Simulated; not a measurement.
Computed results, one entry a study.

```
Sr3SnO (model cell, started as antiperovskite): relaxing the cell for a phonon r
1.0
     5.09224    0.00000    0.00000
     0.00000    5.09224    0.00000
     0.00000    0.00000    5.09224
Sn O Sr
1 1 3
Direct
  0.00000 0.00000 0.00000
  0.50000 0.50000 0.50000
  0.50000 0.50000 0.00000
  0.50000 0.00000 0.50000
  0.00000 0.50000 0.50000
# method: DFT PBEsol, scalar-relativistic, plane waves, PAW; PAW set soft_1
# program: unnamed code
# settings of one run: cutoff 420 eV, 8×8×8 k-mesh, Methfessel-Paxton occupations, smearing width 0.2 eV, PAW set soft 1
# cost: 4 runs, 31 s in all on 4 threads of Arm Neoverse V1, shared host (the runs of this entry)
# notes: Spin-orbit coupling is left out, which can matter for the heavy elements here. The PAW files were made for PBE and serve the other functionals too. The starting cell was built on a prototype and not taken from a measurement, so the phase need not exist.
# space group after relaxation (within 0.01 Å): Pm-3m
# lattice constant a: 5.092 Å
# lattice constant b: 5.092 Å
# lattice constant c: 5.092 Å
# volume per atom: 26.4 Å³
```

[Logs are printed without paths, hosts, clocks, repeated set-up lines and the standing remarks that a program may print on its own settings, such as how far it seeks lower states.]

[Hosts, paths, dates, database ids (printed as entryN), source tags and the programs' standing remarks are cut or masked in the printed files.]
